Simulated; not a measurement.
# Random alloy of the zinc-blende GaP-GaAs line, x = 0.875 (64 atoms): geometry optimisation, part 2 of 2

Wanted: the relaxed structure of random alloy of the zinc-blende GaP-GaAs line, x = 0.875 (64 atoms) and its electronic structure.

Kohn-Sham DFT, PBE, PAW (set soft_2), plane waves.

The cell: 32 Ga, 28 As and 4 P. The host structure and its lattice constant were typed by rule, without a check against the phase diagram. Only the Γ point is sampled in the main run, in a cell whose shortest periodic width is 11 Å.

So far. Step 3 (Cell and atoms relaxed): The relaxation changed the energy by -10.7 meV/atom, and atoms moved by 0.054 Å r.m.s., 0.14 Å at most. Step 6 (K-mesh 2×2×2): Forces differ from those of the single point at the relaxed geometry by 7.6 meV/Å r.m.s.; the energy by -92 meV/atom, the pressure by -0.14 GPa and the gap by +0.015 eV. It took 5.4 min and 8 cycles; the reference's time can't be set against it, since the two runs asked for unlike analyses.

### Step 7. Functional HSE06

HSE06 mixes in a quarter of exact exchange at short range, which counters self-interaction, at a higher cost.

This step: Kohn-Sham DFT, HSE06, PAW (set soft_2), plane waves.

Contents of input.yaml:

```yaml
crystal:
  lattice:
    - [11.4344, -5.0e-05, 0.00046]
    - [-5.0e-05, 11.43482, 0.00016]
    - [0.00046, 0.00016, 11.43474]
  atoms:
    [... the 64 atom lines of step 5 ...]
kpoints:
  mp_grid: { grid: [1, 1, 1] }
hamiltonian:
  xc: hse06
scf:
  occupations: { method: fermi_dirac, width: 0.025 }
output:
  forces: true
  stress: true
  populations: true
  dos:
    method: { smearing: { sigma: 0.08 } }
    de: 0.05
    projected: { site_lists: { As: [As], Ga: [Ga], P: [P] } }
  eigenvalues: true
```

Launch:

```sh
dft run input.yaml --threads 4 --pin off --max-ram 8192MiB --backend cpu --events-out ev --progress --plain --runs-dir out
```

Wall time 10 min (4 threads of Intel Xeon at 2.70GHz, shared host); peak memory 5.5 GiB; 39 min of CPU time.

The program notes that the gap was narrow in the semilocal warm-up, the exchange threshold is loose for the stress and the SCF threshold is loose for the stress.

Geometry and reference: those of the single point at the relaxed geometry.

Forces differ from those of the single point at the relaxed geometry by 10 meV/Å r.m.s.; the pressure by -2.1 GPa and the gap by +0.93 eV. It took 10 min and 27 cycles; the reference's time can't be set against it, since the two runs asked for unlike analyses.

Numbers from this run:

- free energy: -260121.6858 eV
- free energy per atom: -4064.4013 eV/atom
- SCF cycles: 27
- pressure: -2.084 GPa
- r.m.s. force component: 0.01037 eV/Å
- longest force: 0.04436 eV/Å
- Fermi energy: 7.694 eV
- gap (highest filled to lowest empty level): 1.22 eV
- spilling of the projection: 0.001546

Löwdin charges by element (they lack the spilled electrons, 0.021 e an atom on average):

```tsv
element	coordination	atoms	mean charge (e)	spread	least	most
As	all	28	-0.0851	0.0011	-0.0875	-0.0827
Ga	all	32	0.125	0.004	0.118	0.134
P	all	4	-0.0728	7.0e-4	-0.0737	-0.0721
```

Density of states as counts of states in windows of 1 eV (from the Fermi level), total and the larger projections:

```tsv
from (eV)	to (eV)	total	As p	Ga p	Ga s	P p	As s
-10	-8	0.0	0.0	0.0	0.0	0.0	0.0
-8	-7	26.0	10.0	1.5	12.4	1.7	0.2
-7	-6	24.0	8.9	2.2	8.6	1.4	2.2
-6	-5	0.0	0.0	0.0	0.0	0.0	0.0
-5	-4	42.1	19.6	11.0	4.4	4.3	2.0
-4	-3	29.9	16.5	11.0	0.5	1.5	0.1
-3	-2	25.7	14.9	7.5	0.0	3.0	0.0
-2	-1	38.3	25.8	10.0	0.0	2.2	0.0
-1	0	6.0	4.7	0.8	0.0	0.5	0.0
0	1	2.2	0.0	0.1	1.2	0.0	0.7
1	2	20.0	2.9	6.1	5.1	0.5	2.9
2	3	34.7	7.0	13.3	8.1	1.0	2.6
3	4	18.4	3.3	7.9	2.0	0.5	1.9
4	5	40.1	11.4	15.2	4.5	1.9	0.0
```

Between -26 and -10 eV lie 384 more states.

The stored curve holds about 576 of the 856 electrons; the rest, give or take the few that broadening carries across the Fermi level, lie in deeper levels below its range.

The levels nearest the highest filled one (over half full), pooled over k-points and spins:

```tsv
level less the highest filled one (eV)	occupation
-1.11	2
-1.10	2
-1.10	2
-0.0118	2
-0.0056	2
0	2
1.22	0
1.70	0
1.71	0
1.71	0
1.72	0
2.12	0
```

### Step 8. Functional r2SCAN (500 eV)

The meta-GGA r2SCAN uses the kinetic energy density as well as the density and its gradient. Besides, the cutoff goes from 420 to 500 eV.

This step: Kohn-Sham DFT, r2SCAN, PAW (set soft_2), plane waves.

input.yaml: that of step 7 with these lines changed.

```diff
@@ -10,3 +10,3 @@
 hamiltonian:
-  xc: hse06
+  xc: r2scan
 scf:
```

The job ended after 63 s (4 threads; peak memory 4.8 GiB; 4 min of CPU time).

Geometry and reference: those of the single point at the relaxed geometry.

Forces differ from those of the single point at the relaxed geometry by 12 meV/Å r.m.s.; the pressure by -2.7 GPa and the gap by +0.48 eV. It took 63 s and 9 cycles; the reference's time can't be set against it, since the two runs asked for unlike analyses.

### Step 9. Functional PBEsol

PBEsol restores the gradient expansion of exchange for slowly varying densities and usually gives shorter bonds in solids than PBE.

This step: Kohn-Sham DFT, PBEsol, PAW (set soft_2), plane waves.

input.yaml: that of step 8 with these lines changed.

```diff
@@ -10,3 +10,3 @@
 hamiltonian:
-  xc: r2scan
+  xc: pbesol
 scf:
```

Run time: 40 s. Hardware: 4 threads; peak memory 2.4 GiB.

Geometry and reference: those of the single point at the relaxed geometry.

Forces differ from those of the single point at the relaxed geometry by 5.6 meV/Å r.m.s.; the pressure by -2.8 GPa and the gap by -0.073 eV.

### Step 10. What each setting buys

Differences are against the single point at the relaxed geometry (Kohn-Sham DFT, PBE, PAW (set soft_2), plane waves), whose r.m.s. force component is 7.0e-4 eV/Å. Energies are set beside the reference only for runs with its functional, potentials and electron count. Times are for 4 threads of Intel Xeon at 2.70GHz, shared host. The reference's time includes grids, which some other runs skip.

```tsv
run	Δ force, r.m.s. (meV/Å)	Δ energy (meV/atom)	Δ pressure (GPa)	Δ gap (eV)	cycles	time	host memory (GiB)
reference	-	-	-	-	9	41 s	2.4
k-mesh 2×2×2	7.63	-91.9	-0.138	0.0149	8	5.4 min	5.9
functional HSE06	10.4	-	-2.09	0.932	27	10 min	5.5
functional r2SCAN (500 eV)	11.5	-	-2.65	0.483	9	63 s	4.8
functional PBEsol	5.58	-	-2.81	-0.0735	8	40 s	2.4
```

### Step 11. Results

```json
{
 "energy change in the relaxation": "-10.7 meV/atom",
 "r.m.s. displacement": "0.054 Å",
 "largest displacement": "0.138 Å",
 "free energy per atom": "-4063.5632 eV/atom",
 "density": "4.946 g/cm³",
 "pressure": "0.002488 GPa",
 "r.m.s. force component": "0.0007 eV/Å",
 "gap (highest filled to lowest empty level)": "0.2879 eV",
 "wall time of the 7 DFT runs": "21 min"
}
```

In words: Relaxation lowers the energy by 10.7 meV/atom and moves atoms by 0.054 Å r.m.s.; the r.m.s. force component goes from 0.27 to 7.0e-4 eV/Å. Displacements are taken in the final cell, so they leave out its strain. By the final cutoffs no bond was broken or made. The cell shrank by 0.1 % in volume. First to last step the energy falls by 0.685 eV, across changes of basis; the largest move, 0.14 Å, is that of Ga11. The Ga-P bonds change most in mean length: from 2.482 Å (spread 0.032) to 2.420 Å (spread 0.007). Counting bonds as in the table, all As atoms have 4, all Ga atoms have 4 and all P atoms have 4 bonded neighbours. The highest filled and lowest empty levels differ by 0.288 eV (at Γ alone); a semilocal functional tends to put such gaps too low.

Among the changes of functional, dispersion, potentials or spin set against this reference, functional r2SCAN (500 eV) moves the forces most, by 12 meV/Å r.m.s. The gap changes by +0.93 eV with HSE06.

[Logs are printed without paths, hosts, clocks, repeated set-up lines and the standing remarks that a program may print on its own settings, such as how far it seeks lower states.]

[Hosts, paths, dates, database ids (printed as entryN), source tags and the programs' standing remarks are cut or masked in the printed files.]
